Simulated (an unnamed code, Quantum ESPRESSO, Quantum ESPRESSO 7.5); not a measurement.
**Band offsets of the GaP/Si(110) superlattice, 5 + 5 layers, a = 5.38 Å**

Aim: valence and conduction offsets of the GaP/Si(110) superlattice, 5 + 5 layers, a = 5.38 Å from the line-up of mean potentials.

Calculated with Quantum ESPRESSO 7.5; plane-wave DFT, LDA, GBRV ultrasoft pseudopotentials (geometry and cross-check by the unnamed code with PAW datasets; geometry under LDA).

### Step 1. The starting structure

The cell holds 20 atoms: 5 Ga, 5 P and 10 Si. Its edges and angles: a = 5.380 Å, b = 3.804 Å, c = 19.021 Å, α = 90.0°, β = 90.0°, γ = 90.0°. Regions: GaP, 10 atoms (5 Ga and 5 P); Si, 10 atoms (10 Si). The structure's axis is c.

### Step 2. Geometry from the unnamed code

The geometry comes first, from a plane-wave PAW code, so that the later runs on this slab share one structure.

Contents of input.yaml:

```yaml
crystal:
  lattice:
    - [5.38, 0.0, 0.0]
    - [0.0, 3.8042344828, 0.0]
    - [0.0, 0.0, 19.0211724139]
  atoms:
    - { symbol: Ga, position: [0.0, 0.0, 0.0] }
    - { symbol: P, position: [0.25, 0.5, 0.0] }
    - { symbol: Ga, position: [0.5, 0.5, 0.1] }
    - { symbol: P, position: [0.75, 0.0, 0.1] }
    - { symbol: Ga, position: [0.0, 0.0, 0.2] }
    - { symbol: P, position: [0.25, 0.5, 0.2] }
    - { symbol: Ga, position: [0.5, 0.5, 0.3] }
    - { symbol: P, position: [0.75, 0.0, 0.3] }
    - { symbol: Ga, position: [0.0, 0.0, 0.4] }
    - { symbol: P, position: [0.25, 0.5, 0.4] }
    - { symbol: Si, position: [0.5, 0.5, 0.5] }
    - { symbol: Si, position: [0.75, 0.0, 0.5] }
    - { symbol: Si, position: [0.0, 0.0, 0.6] }
    - { symbol: Si, position: [0.25, 0.5, 0.6] }
    - { symbol: Si, position: [0.5, 0.5, 0.7] }
    - { symbol: Si, position: [0.75, 0.0, 0.7] }
    - { symbol: Si, position: [0.0, 0.0, 0.8] }
    - { symbol: Si, position: [0.25, 0.5, 0.8] }
    - { symbol: Si, position: [0.5, 0.5, 0.9] }
    - { symbol: Si, position: [0.75, 0.0, 0.9] }
kpoints:
  mp_grid: { grid: [6, 8, 1] }
hamiltonian:
  xc: lda
scf:
  occupations: { method: fermi_dirac, width: 0.02 }
  convergence: { dr2_threshold: 1.0e-08 }
relax:
  f_tol: 0.01
output:
  eigenvalues: true
  write_potential: true
  write_density: true
  volumetric_format: npy
checkpoint:
  write: relax.run
  compress: false
  write_wavefunctions: false
```

Command:

```sh
$ dft run input.yaml --threads 4 --pin off --max-ram 8192MiB --backend cpu --events-out ev --progress --plain --runs-dir out
```

Numbers of over 12 decimals in the logs are rounded to 6 here.

The program printed:

```text
Engine: dft, aarch64-unknown-linux-gnu
Pseudopotentials: kind: paw
Pseudopotential: Ga, paw, valence charge 13, recommended cutoff 420 eV (normal), Ga.paw
Pseudopotential: P, paw, valence charge 5, recommended cutoff 420 eV (normal), P.paw
Pseudopotential: Si, paw, valence charge 4, recommended cutoff 420 eV (normal), Si.paw
Functional definition: SPW92
  exchange = slater_x
  correlation = pw_c
Crystal: 20 atoms, lattice volume = 389.302 Å³
Basis set: ecut = 420 eV, 7563 PW (Γ)
Bands: 85, of which v1, the nominal top of the filled ones, is band 65 counted from 1 (64 counted from 0)
Symmetry: 4 space group operations
Space group: Pmm2 (ITA 25), of the structure as read, at distance tolerance 7.3e-5 Å
k-points: 20 of 48 (time reversal used)
Non-local potential: Ga, projectors of the file, l = 0: 2, l = 1: 2, l = 2: 3, l = 3: 1
Non-local potential: P, projectors of the file, l = 0: 2, l = 1: 2, l = 2: 2
Non-local potential: Si, projectors of the file, l = 0: 2, l = 1: 2, l = 2: 2
PAW form: soft (Blöchl's): semilocal exchange-correlation on the pseudo side does not see the compensation charge
PAW frozen core: Ga, regenerated for the run's functional, and the local potential with it (the file was generated under x = pbe(κ = 0.804, μ = 0.219515), c = pbe(β = 0.066725))
PAW frozen core: P, regenerated for the run's functional, and the local potential with it (the file was generated under x = pbe(κ = 0.804, μ = 0.219515), c = pbe(β = 0.066725))
PAW frozen core: Si, regenerated for the run's functional, and the local potential with it (the file was generated under x = pbe(κ = 0.804, μ = 0.219515), c = pbe(β = 0.066725))
PAW one-centre angular grid: Ga, 590 points (default); XC on 64 Gauss nodes
PAW one-centre angular grid: P, 110 points (default); XC on 64 Gauss nodes
PAW one-centre angular grid: Si, 110 points (default); XC on 64 Gauss nodes
Initial density: superposition of atomic densities (neutral atoms: chi_scale 0, normalization atom), corrected by the library's trained network
Initial wavefunctions: pseudopotential atomic-orbital guess
Functional: x = slater, c = lda
SCF iter   1: F=—  HF=-28254.857472 eV  |F-HF|=—  |Δ(HF+E_count)|=         —  Δρ=5.41e-3  dr2=1.13e-1  ethr=1.77e-3  ⟨swp⟩=8.8  Hψ=8260  notcnv=0  defer=73
preconditioner: auto → Resta (q_TF=auto, 2.272 Å⁻¹)  ε∞=4.2  [insulator: Δε(μ)=0.589 eV  Ē_g=12.042 eV  σ=0.020 eV  W_gap=1.00  n_scr=80 (ndim 8)  ℏωp=21.5 eV  f_vac=0.000  D(μ)=0.00/eV (n_scr^D=0)  ε∞_Penn≈4.2]
SCF iter   2: F=—  HF=-28254.839469 eV  |F-HF|=—  |Δ(HF+E_count)|=   1.80e-2  Δρ=2.86e-3  dr2=3.02e-2  ethr=8.71e-5  ⟨swp⟩=2.5  Hψ=2667  notcnv=0  defer=254
SCF iter   3: F=—  HF=-28254.833091 eV  |F-HF|=—  |Δ(HF+E_count)|=   6.38e-3  Δρ=6.06e-4  dr2=9.85e-4  ethr=2.32e-5  ⟨swp⟩=2.6  Hψ=2411  notcnv=0  defer=264
SCF iter   4: F=—  HF=-28254.832372 eV  |F-HF|=—  |Δ(HF+E_count)|=   7.19e-4  Δρ=2.00e-4  dr2=1.42e-4  ethr=7.58e-7  ⟨swp⟩=2.0  Hψ=2763  notcnv=0  defer=264
SCF iter   5: F=—  HF=-28254.832345 eV  |F-HF|=—  |Δ(HF+E_count)|=   2.74e-5  Δρ=5.02e-5  dr2=1.40e-5  ethr=1.09e-7  ⟨swp⟩=2.1  Hψ=2619  notcnv=0  defer=264
SCF iter   6: F=—  HF=-28254.832342 eV  |F-HF|=—  |Δ(HF+E_count)|=   3.03e-6  Δρ=1.49e-5  dr2=1.28e-6  ethr=1.08e-8  ⟨swp⟩=2.0  Hψ=1887  notcnv=0  defer=264
SCF iter   7: F=—  HF=-28254.832175 eV  |F-HF|=—  |Δ(HF+E_count)|=   1.67e-4  Δρ=4.16e-6  dr2=7.81e-8  ethr=9.88e-10  ⟨swp⟩=2.0  Hψ=2685  notcnv=0  defer=265
SCF iter   8: F=—  HF=-28254.832175 eV  |F-HF|=—  |Δ(HF+E_count)|=   4.45e-9  Δρ=2.75e-6  dr2=1.84e-8  ethr=7.69e-12  ⟨swp⟩=20.0  Hψ=14619  notcnv=0
SCF iter   9: F=-28254.832175 eV  HF=-28254.832175 eV  |F-HF|=3.67e-10  |Δ(HF+E_count)|=   1.94e-8  Δρ=4.85e-7  dr2=8.15e-10  ethr=7.69e-12  ⟨swp⟩=8.6  Hψ=9837  notcnv=0
SCF 1 converged in 9 iterations: F = -28254.832175 eV  dr2 = 8.15e-10
  greatest PAW one-centre occupation: 0.994 electrons in one spin orbital (limit 2), on the Ga atom at site 2 (counted from 0), in its partial waves of l = 2
relax step   1: F+E_penalty+E_count = -28254.83217468 eV  Δ(F+E_penalty+E_count) = +0.000e0 eV  max|allowed force component| = 5.076e-1 eV/Å  Δτ_max = 0.0000 Å  (9 SCF iters, accepted)
Initial density: handed on by an earlier stage of this run
Initial wavefunctions: those handed on with the density
iter 1 solved again at ethr=1.89e-4 eV; its pass at ethr=3.10e-3 eV (dr2=2.46e-1 eV) is discarded
SCF iter   1: F=—  HF=-28255.005582 eV  |F-HF|=—  |Δ(HF+E_count)|=         —  Δρ=9.88e-3  dr2=2.50e-1  ethr=1.89e-4  ⟨swp⟩=2.0  Hψ=6779  notcnv=0  defer=266
preconditioner: auto → Resta (q_TF=auto, 2.272 Å⁻¹)  ε∞=4.2  [insulator: Δε(μ)=0.658 eV  Ē_g=12.003 eV  σ=0.020 eV  W_gap=1.00  n_scr=80 (ndim 8)  ℏωp=21.5 eV  f_vac=0.000  D(μ)=0.00/eV (n_scr^D=0)  ε∞_Penn≈4.2]
SCF iter   2: F=—  HF=-28254.957364 eV  |F-HF|=—  |Δ(HF+E_count)|=   4.82e-2  Δρ=5.27e-3  dr2=6.88e-2  ethr=1.89e-4  ⟨swp⟩=2.1  Hψ=1697  notcnv=0  defer=266
SCF iter   3: F=—  HF=-28254.941816 eV  |F-HF|=—  |Δ(HF+E_count)|=   1.55e-2  Δρ=3.45e-4  dr2=3.64e-4  ethr=5.30e-5  ⟨swp⟩=3.0  Hψ=2336  notcnv=0  defer=266
SCF iter   4: F=—  HF=-28254.941854 eV  |F-HF|=—  |Δ(HF+E_count)|=   3.76e-5  Δρ=1.70e-4  dr2=7.06e-5  ethr=2.80e-7  ⟨swp⟩=2.5  Hψ=2785  notcnv=0  defer=266
SCF iter   5: F=—  HF=-28254.941799 eV  |F-HF|=—  |Δ(HF+E_count)|=   5.44e-5  Δρ=5.58e-5  dr2=8.96e-6  ethr=5.43e-8  ⟨swp⟩=2.0  Hψ=2736  notcnv=0  defer=266
SCF iter   6: F=—  HF=-28254.941626 eV  |F-HF|=—  |Δ(HF+E_count)|=   1.73e-4  Δρ=1.44e-5  dr2=7.62e-7  ethr=6.89e-9  ⟨swp⟩=2.0  Hψ=2942  notcnv=0  defer=268
SCF iter   7: F=—  HF=-28254.941626 eV  |F-HF|=—  |Δ(HF+E_count)|=   1.33e-7  Δρ=2.86e-6  dr2=4.21e-8  ethr=5.86e-10  ⟨swp⟩=2.0  Hψ=2712  notcnv=0  defer=268
SCF iter   8: F=-28254.941626 eV  HF=-28254.941626 eV  |F-HF|=1.07e-8  |Δ(HF+E_count)|=   6.67e-9  Δρ=1.25e-6  dr2=4.79e-9  ethr=7.69e-12  ⟨swp⟩=18.9  Hψ=13421  notcnv=0
SCF 2 converged in 8 iterations: F = -28254.941626 eV  dr2 = 4.79e-9
  greatest PAW one-centre occupation: 0.994 electrons in one spin orbital (limit 2), on the Ga atom at site 6 (counted from 0), in its partial waves of l = 2
relax step   2: F+E_penalty+E_count = -28254.94162633 eV  Δ(F+E_penalty+E_count) = -1.095e-1 eV  max|allowed force component| = 2.959e-1 eV/Å  Δτ_max = 0.1157 Å  (8 SCF iters, accepted)
SCF iter   1: F=—  HF=-28254.953257 eV  |F-HF|=—  |Δ(HF+E_count)|=         —  Δρ=6.48e-4  dr2=2.77e-3  ethr=1.03e-5  ⟨swp⟩=4.0  Hψ=3752  notcnv=0  defer=268
preconditioner: auto → Resta (q_TF=auto, 2.272 Å⁻¹)  ε∞=4.2  [insulator: Δε(μ)=0.666 eV  Ē_g=12.009 eV  σ=0.020 eV  W_gap=1.00  n_scr=80 (ndim 8)  ℏωp=21.5 eV  f_vac=0.000  D(μ)=0.00/eV (n_scr^D=0)  ε∞_Penn≈4.2]
SCF iter   2: F=—  HF=-28254.952756 eV  |F-HF|=—  |Δ(HF+E_count)|=   5.02e-4  Δρ=3.33e-4  dr2=5.30e-4  ethr=2.13e-6  ⟨swp⟩=1.5  Hψ=1982  notcnv=0  defer=268
SCF iter   3: F=—  HF=-28254.952662 eV  |F-HF|=—  |Δ(HF+E_count)|=   9.35e-5  Δρ=4.96e-5  dr2=1.07e-5  ethr=4.08e-7  ⟨swp⟩=2.1  Hψ=2081  notcnv=0  defer=268
SCF iter   4: F=—  HF=-28254.952495 eV  |F-HF|=—  |Δ(HF+E_count)|=   1.68e-4  Δρ=2.73e-5  dr2=2.12e-6  ethr=8.23e-9  ⟨swp⟩=2.9  Hψ=2922  notcnv=0  defer=268
SCF iter   5: F=—  HF=-28254.952493 eV  |F-HF|=—  |Δ(HF+E_count)|=   1.79e-6  Δρ=7.07e-6  dr2=2.89e-7  ethr=1.63e-9  ⟨swp⟩=2.0  Hψ=2738  notcnv=0  defer=268
SCF iter   6: F=—  HF=-28254.952493 eV  |F-HF|=—  |Δ(HF+E_count)|=   7.26e-8  Δρ=2.25e-6  dr2=2.25e-8  ethr=2.22e-10  ⟨swp⟩=2.0  Hψ=2731  notcnv=0  defer=268
SCF iter   7: F=-28254.952493 eV  HF=-28254.952493 eV  |F-HF|=9.09e-10  |Δ(HF+E_count)|=  4.62e-10  Δρ=4.41e-7  dr2=1.32e-9  ethr=7.69e-12  ⟨swp⟩=17.6  Hψ=12662  notcnv=0
SCF 3 converged in 7 iterations: F = -28254.952493 eV  dr2 = 1.32e-9
relax step   3: F+E_penalty+E_count = -28254.95249273 eV  Δ(F+E_penalty+E_count) = -1.087e-2 eV  max|allowed force component| = 4.747e-2 eV/Å  Δτ_max = 0.0144 Å  (7 SCF iters, accepted)
SCF iter   1: F=—  HF=-28254.953146 eV  |F-HF|=—  |Δ(HF+E_count)|=         —  Δρ=1.97e-4  dr2=1.63e-4  ethr=2.42e-6  ⟨swp⟩=3.0  Hψ=3145  notcnv=0  defer=269
preconditioner: auto → Resta (q_TF=auto, 2.272 Å⁻¹)  ε∞=4.2  [insulator: Δε(μ)=0.667 eV  Ē_g=12.013 eV  σ=0.020 eV  W_gap=1.00  n_scr=80 (ndim 8)  ℏωp=21.5 eV  f_vac=0.000  D(μ)=0.00/eV (n_scr^D=0)  ε∞_Penn≈4.2]
SCF iter   2: F=—  HF=-28254.953118 eV  |F-HF|=—  |Δ(HF+E_count)|=   2.80e-5  Δρ=1.03e-4  dr2=3.46e-5  ethr=1.25e-7  ⟨swp⟩=2.0  Hψ=2383  notcnv=0  defer=269
SCF iter   3: F=—  HF=-28254.953111 eV  |F-HF|=—  |Δ(HF+E_count)|=   7.16e-6  Δρ=1.22e-5  dr2=5.16e-7  ethr=2.66e-8  ⟨swp⟩=2.0  Hψ=1931  notcnv=0  defer=269
SCF iter   4: F=—  HF=-28254.952940 eV  |F-HF|=—  |Δ(HF+E_count)|=   1.72e-4  Δρ=4.39e-6  dr2=5.08e-8  ethr=3.97e-10  ⟨swp⟩=2.0  Hψ=2744  notcnv=0  defer=269
SCF iter   5: F=—  HF=-28254.952940 eV  |F-HF|=—  |Δ(HF+E_count)|=   3.60e-8  Δρ=1.72e-6  dr2=1.09e-8  ethr=3.91e-11  ⟨swp⟩=2.0  Hψ=2750  notcnv=0  defer=269
SCF iter   6: F=-28254.952940 eV  HF=-28254.952940 eV  |F-HF|=2.91e-10  |Δ(HF+E_count)|=   3.01e-9  Δρ=5.02e-7  dr2=1.19e-9  ethr=7.69e-12  ⟨swp⟩=15.3  Hψ=11781  notcnv=0
SCF 4 converged in 6 iterations: F = -28254.952940 eV  dr2 = 1.19e-9
relax step   4: F+E_penalty+E_count = -28254.95293956 eV  Δ(F+E_penalty+E_count) = -4.468e-4 eV  max|allowed force component| = 6.543e-3 eV/Å  Δτ_max = 0.0044 Å  (6 SCF iters, accepted)
SCF converged after 6 iterations
Free energy (F): -28254.952940 eV
Harris-Foulkes:  -28254.952940 eV  (|F-HF|=2.91e-10)
Internal energy: -28254.952940 eV  (E = F + TS)
E sigma→0 (E₀):  -28254.952940 eV
Fermi energy:    7.300633 eV
--- Per-component energies (eV) ---
  E_band       = -267.828624
  E_kinetic    = 1349.612587
  E_local      = -20255.434930  (includes V_loc(G=0)·N_el)
  E_nonlocal   = 2580.630793
  E_hartree    = 9635.015355
  E_xc         = -1204.532799
  E_vxc        = -1077.018299  (∫ρ·V_xc dr)
  E_paw        = -17124.015276  (= ΣΔE_a)
  E_vpaw       = -2135.650994  (= ΣTr[D̂ρ^β])
  E_aug_tail   = -0.000561  (compensation charges beyond the density's cutoff)
  E_ewald      = -3246.300573
  E_core_change = 10.072464  (= ΣΔE_core)
  E_smearing   = -0.000000  (= −TS)
  E_closure    = 0.000000  (closes the sum)
  Σ components = -28254.952940   (vs F -28254.952940, Δ=0.00e0)
--- Forces (eV/Å), atoms counted from 1 ---
  atom   1  Ga    -0.00654846    -0.00000000    -0.00400472
  atom   2  P      0.00301431     0.00000000     0.00095992
  atom   3  Ga    -0.00097920     0.00000000     0.00358254
  atom   4  P      0.00090077     0.00000000    -0.00118127
  atom   5  Ga     0.00405921    -0.00000000     0.00000000
  atom   6  P      0.00007420     0.00000000     0.00000000
  atom   7  Ga    -0.00097920     0.00000000    -0.00358254
  atom   8  P      0.00090077     0.00000000     0.00118127
  atom   9  Ga    -0.00654846    -0.00000000     0.00400472
  atom  10  P      0.00301431     0.00000000    -0.00095992
  atom  11  Si     0.00076396    -0.00000000    -0.00268596
  atom  12  Si    -0.00145158     0.00000000     0.00013017
  atom  13  Si     0.00335995    -0.00000000     0.00026981
  atom  14  Si     0.00304526     0.00000000     0.00144008
  atom  15  Si    -0.00315233    -0.00000000     0.00000000
  atom  16  Si    -0.00530715     0.00000000     0.00000000
  atom  17  Si     0.00335995    -0.00000000    -0.00026981
  atom  18  Si     0.00304526     0.00000000    -0.00144008
  atom  19  Si     0.00076396    -0.00000000     0.00268596
  atom  20  Si    -0.00145158     0.00000000    -0.00013017
  max |Σ_I F_I| component: 1.16e-4 eV/Å
--- Band table (eV; the first three rows and the last of 20) ---
  k-point 0: bands = [... 61 lower, 6.7626, 6.9248, 6.9654, 6.9678, 7.6828, 7.8239, 8.1072, 8.3705, ... 16 higher]
  k-point 1: bands = [... 61 lower, 5.9477, 5.9623, 6.4505, 6.9075, 7.9245, 8.8675, 9.0181, 9.0560, ... 16 higher]
  k-point 2: bands = [... 61 lower, 5.1964, 5.2402, 5.4834, 6.6701, 8.2359, 8.3113, 8.3571, 8.6989, ... 16 higher]
  k-point 19: bands = [... 61 lower, 5.4270, 5.6007, 5.8070, 6.0197, 8.1990, 8.6149, 9.6329, 9.6679, ... 16 higher]
--- Relaxed structure (4 steps of the walk, 4 accepted, 0 SCFs on fresh bases) ---
  F+E_penalty+E_count = -28254.95293956 eV   max|allowed force component| = 6.543e-3 eV/Å
  atoms:
    - { symbol: Ga, position: [0.00821458, -6.448821341349147e-19, -0.00152228] }
    - { symbol: P, position: [0.263115, 0.500000, 0.000472946] }
    - { symbol: Ga, position: [0.521719, 0.500000, 0.099823] }
    - { symbol: P, position: [0.770966, -1.645938930867772e-18, 0.100598] }
    - { symbol: Ga, position: [0.020152, -1.5820364949411242e-18, 0.200000] }
    - { symbol: P, position: [0.269993, 0.500000, 0.200000] }
    - { symbol: Ga, position: [0.521719, 0.500000, 0.300177] }
    - { symbol: P, position: [0.770966, -1.6459389308677752e-18, 0.299402] }
    - { symbol: Ga, position: [0.00821458, -6.448821341349182e-19, 0.401522] }
    - { symbol: P, position: [0.263115, 0.500000, 0.399527] }
    - { symbol: Si, position: [0.488289, 0.500000, 0.500009] }
    - { symbol: Si, position: [0.737509, 9.805652639010648e-19, 0.499463] }
    - { symbol: Si, position: [-0.020536, 1.6121820888875246e-18, 0.600370] }
    - { symbol: Si, position: [0.229833, 0.500000, 0.599181] }
    - { symbol: Si, position: [0.480692, 0.500000, 0.7] }
    - { symbol: Si, position: [0.730943, 1.496082643893045e-18, 0.7] }
    - { symbol: Si, position: [-0.020536, 1.6121820888875217e-18, 0.799630] }
    - { symbol: Si, position: [0.229833, 0.500000, 0.800819] }
    - { symbol: Si, position: [0.488289, 0.500000, 0.899991] }
    - { symbol: Si, position: [0.737509, 9.80565263901059e-19, 0.900537] }
```

Run time: 81 s. Hardware: 4 threads of Arm Neoverse V2, shared host; peak memory 1.2 GiB.

Step by step:

```csv
step,energy less that of the first step (eV),largest force component (eV/Å)
1,0.0000,0.5076
2,-0.1095,0.2959
3,-0.1203,0.0475
4,-0.1208,0.0065
```

Forces are held to the 4 operations that the run works with; a distortion that breaks them can't arise in this run.

The atoms that moved most (Å):

| atom | dx | dy | dz | length |
| --- | --- | --- | --- | --- |
| Ga3 | 0.117 | 0.000 | -0.003 | 0.117 |
| Ga7 | 0.117 | 0.000 | 0.003 | 0.117 |
| P4 | 0.113 | 0.000 | 0.011 | 0.113 |
| P8 | 0.113 | 0.000 | -0.011 | 0.113 |
| Si17 | -0.110 | 0.000 | -0.007 | 0.111 |
| Si13 | -0.110 | 0.000 | 0.007 | 0.111 |
| Si14 | -0.108 | 0.000 | -0.016 | 0.110 |
| Si18 | -0.108 | 0.000 | 0.016 | 0.110 |

Final coordinates:

```xyz
20
Lattice="5.3800 0.0000 0.0000 0.0000 3.8042 0.0000 0.0000 0.0000 19.0212" Properties=species:S:1:pos:R:3 pbc="T T T"
Ga    0.0442    0.0000   -0.0290
P     1.4156    1.9021    0.0090
Ga    2.8068    1.9021    1.8988
P     4.1478    0.0000    1.9135
Ga    0.1084    0.0000    3.8042
P     1.4526    1.9021    3.8042
Ga    2.8068    1.9021    5.7097
P     4.1478    0.0000    5.6950
Ga    0.0442    0.0000    7.6374
P     1.4156    1.9021    7.5995
Si    2.6270    1.9021    9.5107
Si    3.9678    0.0000    9.5004
Si   -0.1105    0.0000   11.4197
Si    1.2365    1.9021   11.3971
Si    2.5861    1.9021   13.3148
Si    3.9325    0.0000   13.3148
Si   -0.1105    0.0000   15.2099
Si    1.2365    1.9021   15.2325
Si    2.6270    1.9021   17.1189
Si    3.9678    0.0000   17.1293
```

The relaxation lowers the energy by 6 meV an atom.

Read from the output:

- free energy: -28254.9529 eV
- Fermi energy: 7.301 eV
- gap by band count: 0.6669 eV
- symmetry operations: 4

(Continued in part 2 of 8.)

[Logs are printed without paths, hosts, clocks, repeated set-up lines and the standing remarks that a program may print on its own settings, such as how far it seeks lower states.]

[Hosts, paths, dates, database ids (printed as entryN), source tags and the programs' standing remarks are cut or masked in the printed files.]

[Maps of the electrostatic potential energy from the unnamed code leave out the sawtooth potential of an applied field or a dipole correction, so their vacuum need not be flat; planar profiles and work functions include it.]
